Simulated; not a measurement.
**Stretching the linear Zr chain**

Does stretching change the magnetism or the channel count of the linear Zr chain?

Calculated with an electronic-structure code; DFT LDA, plane waves, PAW; relaxation of a chain's period, in the first sound run; inputs show where later runs differ.

### 1. The structure

The cell holds 1 atom: 1 Zr. Its edges and angles: a = 7.500 Å, b = 7.500 Å, c = 3.255 Å, α = 90.0°, β = 90.0°, γ = 90.0°. Vacuum lies along a and b. The structure's axis is c.

Coordinates:

```cif
data_structure
_symmetry_space_group_name_H-M 'P 1'
_symmetry_Int_Tables_number 1
_cell_length_a 7.5000
_cell_length_b 7.5000
_cell_length_c 3.2550
_cell_angle_alpha 90.000
_cell_angle_beta 90.000
_cell_angle_gamma 90.000
_cell_volume 183.09
loop_
_atom_site_label
_atom_site_type_symbol
_atom_site_fract_x
_atom_site_fract_y
_atom_site_fract_z
_atom_site_occupancy
Zr1 Zr 0.50000 0.50000 0.00000 1
```

### 2. The relaxed wire

Band widths follow the bond lengths, so the chain is relaxed first. The atoms and the third cell vector are free; the box across stays fixed as vacuum. Moments are seeded so that a magnetic state can form if it lies lower. A Fermi-Dirac smearing is set since the result may be a metal. The pressure printed is a third of the stress's trace over the whole box, vacuum included; only the stress along the axis is relaxed.

The input, input.yaml:

```yaml
crystal:
  lattice:
    - [7.5, 0.0, 0.0]
    - [0.0, 7.5, 0.0]
    - [0.0, 0.0, 3.255]
  atoms:
    - { symbol: Zr, position: [0.5, 0.5, 0.0], spin: 1.0 }
magnetization:
  spin_polarized: true
kpoints:
  mp_grid: { grid: [1, 1, 25] }
scf:
  occupations: { method: fermi_dirac, width: 0.05 }
hamiltonian:
  xc: lda
relax:
  cell: { fix: [a, b, alpha, beta, gamma] }
  max_steps: 60
```

Run with:

```bash
$ dft run input.yaml --threads 4 --pin off --max-ram 8192MiB --backend cpu --events-out ev --progress --plain --runs-dir out
```

Numbers of over 12 decimals in the logs are rounded to 6 here.

What it wrote:

```text
Engine: dft, x86_64-unknown-linux-gnu
Pseudopotentials: kind: paw
Pseudopotential: Zr, paw, valence charge 12, recommended cutoff 420 eV (normal), Zr.paw
Functional definition: SPW92
  exchange = slater_x
  correlation = pw_c
Crystal: 1 atoms, lattice volume = 183.094 Å³
Basis set: ecut = 420 eV, 3587 PW (Γ)
Bands: 11, of which v1, the nominal top of the filled ones, is band 6 counted from 1 (5 counted from 0)
Symmetry: 16 space group operations
Space group: P4/mmm (ITA 123), of the structure as read, at distance tolerance 5.7e-5 Å
Magnetic group: BNS 123.339 (UNI 999), of the structure as read, at distance tolerance 5.7e-5 Å
k-points: 13 of 25
Non-local potential: Zr, projectors of the file, l = 0: 3, l = 1: 2, l = 2: 2, l = 3: 2
PAW form: soft (Blöchl's): semilocal exchange-correlation on the pseudo side does not see the compensation charge
PAW frozen core: Zr, regenerated for the run's functional, and the local potential with it (the file was generated under x = pbe(κ = 0.804, μ = 0.219515), c = pbe(β = 0.066725))
PAW one-centre angular grid: Zr, 590 points (default); XC on 64 Gauss nodes
Initial density: superposition of atomic densities (neutral atoms: chi_scale 0, normalization atom)
Starting moments: Σ|m| = 1 μB on 1 of 1 site
Initial wavefunctions: pseudopotential atomic-orbital guess
Functional: x = slater, c = lda
SCF iter   1: F=—  HF=-4072.365583 eV  |F-HF|=—  |Δ(HF+E_count)|=         —  Δρ=9.46e-3 (↑9.46e-3 ↓9.36e-3)  dr2=1.32e0  dr2_m=4.51e-3  M=1.082 μB ∫|m|=1.082 μB  β_m=0.30  ethr=3.10e-3  ⟨swp⟩=4.3  Hψ=1528  notcnv=0
Mixer restart at iter 1: flushing history
preconditioner: auto → LDOS  [metal: Δε(μ)=0.004 eV  Ē_g=2.275 eV  σ=0.050 eV  W_gap=0.02  n_scr=12 (ndim 8)  ℏωp=5.5 eV  f_vac=0.510  D(μ)=6.05/eV (n_scr^D=42)]
spin=Collinear: LDOS preconditioning applied to the charge; magnetization (m = ρ↑ − ρ↓) channel mixes plain (no charge-response kernel on spin).
SCF iter   2: F=—  HF=-4072.314412 eV  |F-HF|=—  |Δ(HF+E_count)|=   5.12e-2  Δρ=6.26e-3 (↑6.08e-3 ↓6.26e-3)  dr2=6.22e-1  dr2_m=2.20e-3  M=1.105 μB ∫|m|=1.105 μB  β_m=0.57  ethr=3.10e-3  ⟨swp⟩=1.8  Hψ=535  notcnv=0
SCF iter   3: F=—  HF=-4072.233391 eV  |F-HF|=—  |Δ(HF+E_count)|=   8.10e-2  Δρ=2.63e-3 (↑2.63e-3 ↓2.52e-3)  dr2=3.98e-2  dr2_m=9.63e-4  M=1.212 μB ∫|m|=1.212 μB  β_m=0.78  ethr=3.10e-3  ⟨swp⟩=2.1  Hψ=491  notcnv=0
SCF iter   4: F=—  HF=-4072.268878 eV  |F-HF|=—  |Δ(HF+E_count)|=         —  Δρ=3.88e-3 (↑3.88e-3 ↓3.49e-3)  dr2=8.35e-3  dr2_m=2.05e-2  M=1.701 μB ∫|m|=1.701 μB  β_m=0.78  ethr=3.31e-4  ⟨swp⟩=2.3  Hψ=447  notcnv=0
Mixer restart at iter 4: flushing history
SCF iter   5: F=—  HF=-4072.298385 eV  |F-HF|=—  |Δ(HF+E_count)|=   2.95e-2  Δρ=5.10e-3 (↑5.10e-3 ↓4.64e-3)  dr2=1.36e-2  dr2_m=3.70e-2  M=2.219 μB ∫|m|=2.219 μB  β_m=0.35  ethr=6.96e-5  ⟨swp⟩=2.8  Hψ=539  notcnv=0
SCF iter   6: F=-4072.334462 eV  HF=-4072.330466 eV  |F-HF|=4.00e-3  |Δ(HF+E_count)|=   3.21e-2  Δρ=4.74e-3 (↑4.74e-3 ↓4.55e-3)  dr2=1.64e-2  dr2_m=3.28e-2  M=2.670 μB ∫|m|=2.670 μB  β_m=0.95  ethr=6.96e-5  ⟨swp⟩=2.5  Hψ=555  notcnv=0
SCF iter   7: F=-4072.339849 eV  HF=-4072.345267 eV  |F-HF|=5.42e-3  |Δ(HF+E_count)|=   1.48e-2  Δρ=4.82e-3 (↑4.82e-3 ↓4.07e-3)  dr2=1.09e-2  dr2_m=3.15e-2  M=2.748 μB ∫|m|=2.748 μB  β_m=0.20  ethr=6.96e-5  ⟨swp⟩=2.7  Hψ=474  notcnv=0
SCF iter   8: F=-4072.344790 eV  HF=-4072.344580 eV  |F-HF|=2.10e-4  |Δ(HF+E_count)|=   6.87e-4  Δρ=2.99e-3 (↑2.99e-3 ↓2.94e-3)  dr2=5.43e-3  dr2_m=1.28e-2  M=2.792 μB ∫|m|=2.792 μB  β_m=0.97  ethr=6.96e-5  ⟨swp⟩=2.2  Hψ=490  notcnv=0
SCF iter   9: F=-4072.343347 eV  HF=-4072.347081 eV  |F-HF|=3.73e-3  |Δ(HF+E_count)|=   2.50e-3  Δρ=2.13e-3 (↑1.36e-3 ↓2.13e-3)  dr2=9.05e-3  dr2_m=3.41e-3  M=2.864 μB ∫|m|=2.864 μB  β_m=0.75  ethr=4.52e-5  ⟨swp⟩=2.0  Hψ=603  notcnv=0
SCF iter  10: F=-4072.335612 eV  HF=-4072.347112 eV  |F-HF|=1.15e-2  |Δ(HF+E_count)|=   3.09e-5  Δρ=5.72e-3 (↑5.19e-3 ↓5.72e-3)  dr2=2.08e-2  dr2_m=4.50e-2  M=2.953 μB ∫|m|=2.953 μB  β_m=0.87  ethr=4.52e-5  ⟨swp⟩=2.5  Hψ=601  notcnv=0  recentre
SCF iter  11: F=-4072.346094 eV  HF=-4072.346110 eV  |F-HF|=1.62e-5  |Δ(HF+E_count)|=   1.00e-3  Δρ=1.05e-3 (↑1.05e-3 ↓9.55e-4)  dr2=6.10e-4  dr2_m=1.58e-3  M=2.866 μB ∫|m|=2.866 μB  β_m=0.94  ethr=4.52e-5  ⟨swp⟩=2.0  Hψ=585  notcnv=0
SCF iter  12: F=-4072.346597 eV  HF=-4072.346546 eV  |F-HF|=5.10e-5  |Δ(HF+E_count)|=   4.36e-4  Δρ=4.23e-4 (↑4.12e-4 ↓4.23e-4)  dr2=8.82e-5  dr2_m=2.73e-4  M=2.846 μB ∫|m|=2.846 μB  β_m=0.97  ethr=5.08e-6  ⟨swp⟩=2.0  Hψ=451  notcnv=0  defer=1
SCF iter  13: F=-4072.346707 eV  HF=-4072.346707 eV  |F-HF|=7.72e-7  |Δ(HF+E_count)|=   1.61e-4  Δρ=2.00e-5 (↑2.00e-5 ↓7.34e-6)  dr2=2.10e-6  dr2_m=1.73e-7  M=2.831 μB ∫|m|=2.831 μB  β_m=0.98  ethr=7.35e-7  ⟨swp⟩=2.3  Hψ=444  notcnv=0  defer=1
SCF iter  14: F=-4072.346707 eV  HF=-4072.346707 eV  |F-HF|=6.46e-8  |Δ(HF+E_count)|=   1.20e-7  Δρ=1.08e-5 (↑6.85e-6 ↓1.08e-5)  dr2=1.65e-7  dr2_m=1.06e-7  M=2.831 μB ∫|m|=2.831 μB  β_m=0.99  ethr=1.75e-8  ⟨swp⟩=2.2  Hψ=413  notcnv=0  defer=1
SCF iter  15: F=-4072.346707 eV  HF=-4072.346707 eV  |F-HF|=2.59e-10  |Δ(HF+E_count)|=   1.48e-8  Δρ=3.68e-7 (↑3.68e-7 ↓2.47e-7)  dr2=3.61e-10  dr2_m=1.00e-10  M=2.831 μB ∫|m|=2.831 μB  β_m=1.00  ethr=1.38e-9  ⟨swp⟩=2.4  Hψ=408  notcnv=0  defer=1
SCF iter  16: F=-4072.346707 eV  HF=-4072.346707 eV  |F-HF|=2.27e-12  |Δ(HF+E_count)|=  3.83e-10  Δρ=5.65e-8 (↑5.65e-8 ↓5.34e-8)  dr2=2.01e-11  dr2_m=1.75e-12  M=2.831 μB ∫|m|=2.831 μB  ethr=3.01e-12  ⟨swp⟩=1.0  Hψ=857  notcnv=0
at 2 of the mixer's solves, the last at iteration 8, it left a direction of its history that read negative out of its fit and stepped the other way along it
SCF 1 converged in 16 iterations: F = -4072.346707 eV  dr2 = 2.01e-11
  greatest PAW one-centre occupation: 0.999 electrons in one spin orbital (limit 2), on the Zr atom at site 0 (counted from 0), in its partial waves of l = 0
relax step   1: F+E_penalty+E_count = -4072.34670749 eV  Δ(F+E_penalty+E_count) = +0.000e0 eV  max|allowed force component| = 0.000e0 eV/Å  Δτ_max = 0.0000 Å  P = -1.422 GPa  Ω = 183.094 Å³  fix = [a, b, alpha, beta, gamma]  reactions: a -0.397, b -0.397 GPa  (16 SCF iters, dr2 threshold 1.00e-7 eV, accepted)
Crystal: 1 atoms, lattice volume = 174.168 Å³
Basis set: ecut = 420 eV, 3427 PW (Γ)
Initial density: handed on by an earlier stage of this run
Starting moments: Σ|m| = 1 μB on 1 of 1 site; this step starts from the density that it was given
Initial wavefunctions: those handed on with the density
iter 1 solved again at ethr=4.65e-4 eV; its pass at ethr=3.10e-3 eV (dr2=5.58e-2 eV) is discarded
[...]
SCF iter   5: F=—  HF=-4072.874549 eV  |F-HF|=—  |Δ(HF+E_count)|=   1.11e-5  Δρ=3.76e-5 (↑3.76e-5 ↓2.18e-5)  dr2=4.68e-6  dr2_m=6.01e-7  M=0.645 μB ∫|m|=0.645 μB  β_m=0.92  ethr=4.38e-7  ⟨swp⟩=2.5  Hψ=419  notcnv=0
SCF iter   6: F=—  HF=-4072.874550 eV  |F-HF|=—  |Δ(HF+E_count)|=   8.22e-7  Δρ=9.59e-6 (↑9.59e-6 ↓7.60e-6)  dr2=4.50e-7  dr2_m=4.36e-8  M=0.645 μB ∫|m|=0.645 μB  β_m=0.90  ethr=3.90e-8  ⟨swp⟩=2.7  Hψ=505  notcnv=0
iter 7 did not close the SCF: its close was put off for a magnetic moment that had not settled (scf_convergence_deferred on its scf_iter line)
SCF iter   7: F=-4072.874550 eV  HF=-4072.874550 eV  |F-HF|=1.47e-9  |Δ(HF+E_count)|=   1.13e-7  Δρ=1.38e-6 (↑1.38e-6 ↓9.24e-7)  dr2=1.29e-8  dr2_m=9.12e-10  M=0.646 μB ∫|m|=0.646 μB  β_m=0.95  ethr=8.33e-10  ⟨swp⟩=2.5  Hψ=1002  notcnv=0
SCF iter   8: F=-4072.874550 eV  HF=-4072.874550 eV  |F-HF|=1.73e-11  |Δ(HF+E_count)|=   6.20e-9  Δρ=2.95e-7 (↑2.95e-7 ↓1.59e-7)  dr2=4.76e-10  dr2_m=3.91e-11  M=0.646 μB ∫|m|=0.646 μB  ethr=1.07e-10  ⟨swp⟩=1.8  Hψ=778  notcnv=0
SCF 3 converged in 8 iterations: F = -4072.874550 eV  dr2 = 4.76e-10
relax step   3: F+E_penalty+E_count = -4072.87455019 eV  Δ(F+E_penalty+E_count) = -3.188e-1 eV  max|allowed force component| = 0.000e0 eV/Å  Δτ_max = 0.0000 Å  P = -2.171 GPa  Ω = 165.242 Å³  energy of the carried Pulay correction = +1.272e-4 eV  fix = [a, b, alpha, beta, gamma]  reactions: a -0.477, b -0.477 GPa  (8 SCF iters, dr2 threshold 1.00e-7 eV, accepted)
[...]
relax step   4: F+E_penalty+E_count = -4073.16340395 eV  Δ(F+E_penalty+E_count) = -2.889e-1 eV  max|allowed force component| = 0.000e0 eV/Å  Δτ_max = 0.0000 Å  P = -1.900 GPa  Ω = 156.316 Å³  energy of the carried Pulay correction = +1.937e-4 eV  fix = [a, b, alpha, beta, gamma]  reactions: a -0.500, b -0.500 GPa  (10 SCF iters, dr2 threshold 1.00e-7 eV, accepted)
[...]
relax step   5: F+E_penalty+E_count = -4073.38189347 eV  Δ(F+E_penalty+E_count) = -2.185e-1 eV  max|allowed force component| = 0.000e0 eV/Å  Δτ_max = 0.0000 Å  P = -1.327 GPa  Ω = 147.390 Å³  energy of the carried Pulay correction = +2.624e-4 eV  fix = [a, b, alpha, beta, gamma]  reactions: a -0.513, b -0.513 GPa  (9 SCF iters, dr2 threshold 1.00e-7 eV, accepted)
[...]
relax step   6: F+E_penalty+E_count = -4073.46808624 eV  Δ(F+E_penalty+E_count) = -8.619e-2 eV  max|allowed force component| = 0.000e0 eV/Å  Δτ_max = 0.0000 Å  P = -0.376 GPa  Ω = 138.465 Å³  energy of the carried Pulay correction = +3.336e-4 eV  fix = [a, b, alpha, beta, gamma]  reactions: a -0.527, b -0.527 GPa  (11 SCF iters, dr2 threshold 1.00e-7 eV, accepted)
[...]
relax step   7: F+E_penalty+E_count = -4073.46815625 eV  Δ(F+E_penalty+E_count) = -7.001e-5 eV  max|allowed force component| = 0.000e0 eV/Å  Δτ_max = 0.0000 Å  P = -0.355 GPa  Ω = 138.205 Å³  energy of the carried Pulay correction = +3.357e-4 eV  fix = [a, b, alpha, beta, gamma]  reactions: a -0.528, b -0.528 GPa  (9 SCF iters, dr2 threshold 1.38e-8 eV, accepted)
Initial wavefunctions: pseudopotential atomic-orbital guess (no wavefunctions were taken with the density)
iter 1 solved again at ethr=1.01e-7 eV; its pass at ethr=3.10e-3 eV (dr2=1.22e-5 eV) is discarded
SCF iter   1: F=—  HF=-4073.467911 eV  |F-HF|=—  |Δ(HF+E_count)|=         —  Δρ=1.59e-5 (↑1.59e-5 ↓1.59e-5)  dr2=1.48e-7  dr2_m=6.38e-9  M=0.387 μB ∫|m|=0.387 μB  β_m=0.65  ethr=1.01e-7  ⟨swp⟩=3.6  Hψ=2551  notcnv=0
preconditioner: auto → LDOS  [metal: Δε(μ)=0.007 eV  Ē_g=3.446 eV  σ=0.050 eV  W_gap=0.04  n_scr=8 (ndim 8)  ℏωp=6.3 eV  f_vac=0.542  D(μ)=3.41/eV (n_scr^D=20)]
spin=Collinear: LDOS preconditioning applied to the charge; magnetization (m = ρ↑ − ρ↓) channel mixes plain (no charge-response kernel on spin).
SCF iter   2: F=—  HF=-4073.467911 eV  |F-HF|=—  |Δ(HF+E_count)|=   2.20e-7  Δρ=5.59e-6 (↑5.46e-6 ↓5.59e-6)  dr2=1.69e-8  dr2_m=7.90e-10  M=0.387 μB ∫|m|=0.387 μB  β_m=0.64  ethr=1.23e-9  ⟨swp⟩=1.7  Hψ=318  notcnv=0
SCF iter   3: F=—  HF=-4073.467911 eV  |F-HF|=—  |Δ(HF+E_count)|=   2.41e-8  Δρ=3.47e-7 (↑3.47e-7 ↓3.30e-7)  dr2=1.35e-10  dr2_m=6.45e-11  M=0.387 μB ∫|m|=0.387 μB  β_m=0.79  ethr=1.41e-10  ⟨swp⟩=1.4  Hψ=321  notcnv=0
SCF iter   4: F=—  HF=-4073.467911 eV  |F-HF|=—  |Δ(HF+E_count)|=  4.00e-11  Δρ=7.53e-8 (↑7.17e-8 ↓7.53e-8)  dr2=1.10e-11  dr2_m=4.83e-12  M=0.387 μB ∫|m|=0.387 μB  β_m=0.82  ethr=1.13e-12  ⟨swp⟩=2.3  Hψ=427  notcnv=0
SCF iter   5: F=-4073.467911 eV  HF=-4073.467911 eV  |F-HF|=4.55e-13  |Δ(HF+E_count)|=  4.55e-13  Δρ=2.48e-8 (↑2.15e-8 ↓2.48e-8)  dr2=2.02e-12  dr2_m=4.67e-13  M=0.387 μB ∫|m|=0.387 μB  ethr=1.00e-12  ⟨swp⟩=4.0  Hψ=1075  notcnv=0
SCF 8 converged in 5 iterations: F = -4073.467911 eV  dr2 = 2.02e-12
relax step   8: F+E_penalty+E_count = -4073.46791122 eV  Δ(F+E_penalty+E_count) = +2.450e-4 eV  max|allowed force component| = 0.000e0 eV/Å  Δτ_max = 0.0000 Å  P = -0.355 GPa  Ω = 138.205 Å³  fix = [a, b, alpha, beta, gamma]  reactions: a -0.528, b -0.528 GPa  stress off target by 9.34e-3 GPa on what of the cell is left free  SCF on the basis re-selected at this cell (its energy is not comparable with the rows above)  (5 SCF iters)
basis re-selected at this cell: Δ(F+E_penalty+E_count) = +2.450e-4 eV, ΔP = +0.000 GPa vs the last step (what re-selecting the basis moved, of the pressure what is left beyond the Pulay correction that the steps carried, after the strain that the cell walked since its last selection, with what the two solves' SCF thresholds leave and, on support functions, any second-order correction that the steps lacked; it is no measure of the basis error at this ecutwfc). The dense FFT grid was sized anew with the basis: this SCF ran on 54×54×18 points, the steps before it on 54×54×24, so part of this shift can come from that change (see relax.cell in the input reference). [rest of the remark cut]
SCF converged after 5 iterations
Magnetization: 0.3872 μB (6.1936 up, 5.8064 down)
Absolute magnetization: 0.3875 μB (∫|ρ↑−ρ↓|, with the PAW one-centre terms)
Spin contamination: 0.0004 ħ² per cell (⟨S²⟩ above its minimum at these occupations)
Per-site moments (μB) at R_I (Å): [(0.164167, 1.013504)]
Free energy (F): -4073.467911 eV
Harris-Foulkes:  -4073.467911 eV  (|F-HF|=4.55e-13)
Internal energy: -4073.440115 eV  (E = F + TS)
E sigma→0 (E₀):  -4073.454013 eV
Entropy (-TS):   -0.027796 eV (-27.796 meV/atom)
Fermi energy:    -0.778892 eV
--- Per-component energies (eV) ---
  E_band       = -273.378612
  E_kinetic    = 334.009576
  E_local      = -2028.882497  (includes V_loc(G=0)·N_el)
  E_nonlocal   = 88.654948
  E_hartree    = 802.350144
  E_xc         = -157.316549
  E_vxc        = -186.570084  (∫ρ·V_xc dr)
  E_paw        = -2850.587282  (= ΣΔE_a)
  E_vpaw       = -85.290930  (= ΣTr[D̂ρ^β])
  E_aug_tail   = 0.000025  (compensation charges beyond the density's cutoff)
  E_ewald      = -262.038880
  E_core_change = 0.370401  (= ΣΔE_core)
  E_smearing   = -0.027796  (= −TS)
  E_closure    = 0.000000  (closes the sum)
  Σ components = -4073.467911   (vs F -4073.467911, Δ=0.00e0)
--- Forces (eV/Å), atoms counted from 1 ---
  atom   1  Zr    -0.00000000     0.00000000     0.00000000
  max |Σ_I F_I| component: 6.56e-28 eV/Å
--- Stress (GPa, compression-positive) ---
       -0.527752       0.000000       0.000000
        0.000000      -0.527752       0.000000
        0.000000       0.000000      -0.009338
  P = ⅓ Tr σ = -0.3549 GPa (-3.549 kbar)
--- Relaxed structure (7 steps of the walk, 7 accepted, 1 SCFs on fresh bases) ---
  F+E_penalty+E_count = -4073.46791122 eV   max|allowed force component| = 0.000e0 eV/Å   (the final SCF, on the basis selected at the relaxed cell)
  cell:  # Å, volume = 138.2050 Å³
    - [7.5, 0.0, 0.0]
    - [0.0, 7.5, 0.0]
    - [0.0, 0.0, 2.456978]
  atoms:
    - { symbol: Zr, position: [0.500000, 0.500000, 0.0] }
```

The job ended after 4.6 s (4 threads of Intel Xeon 6975P-C (Granite Rapids), shared host; peak memory 0.45 GiB; 15 s of CPU time).

Relaxation path:

```
step  energy less that of the first step (eV)  largest force component (eV/Å)  pressure (GPa)  volume (Å³)
   1                                   0.0000                          0.0000           -1.42       183.09
   2                                  -0.2091                          0.0000           -2.18       174.17
   3                                  -0.5278                          0.0000           -2.17       165.24
   4                                  -0.8167                          0.0000           -1.90       156.32
   5                                  -1.0352                          0.0000           -1.33       147.39
   6                                  -1.1214                          0.0000           -0.38       138.46
   7                                  -1.1214                          0.0000           -0.36       138.21
  8*                                  -1.1212                          0.0000           -0.35       138.21
```

Relaxation steps marked * repeat the geometry before them on a plane-wave basis chosen anew for their cell, so energy and pressure can jump there.

```csv
cell as run,before,after,change
c (Å),3.255,2.457,-24.5 %
```

The relaxed structure:

```xyz
1
Lattice="7.5000 0.0000 0.0000 0.0000 7.5000 0.0000 0.0000 0.0000 2.4570" Properties=species:S:1:pos:R:3
Zr    3.7500    3.7500    0.0000
```

Numbers from this step:

| Quantity | Value |
| --- | --- |
| energy at zero smearing | -4073.4540 eV |
| total moment | 0.3872 μB |
| absolute moment | 0.3875 μB |
| cell length along the wire | 2.457 Å |

Site moment by atom:

```
atom  site moment (μB)
 Zr1             0.164
```

The cell's length comes to 2.457 Å with an absolute moment of 0.39 μB a cell. That is -25 % against the start, more than a small adjustment.

The cell shrank by 24.5 % in its periodic edges.

[end of part 1 of 3]

[Logs are printed without paths, hosts, clocks, repeated set-up lines and the standing remarks that a program may print on its own settings, such as how far it seeks lower states.]

[Hosts, paths, dates, database ids (printed as entryN), source tags and the programs' standing remarks are cut or masked in the printed files.]
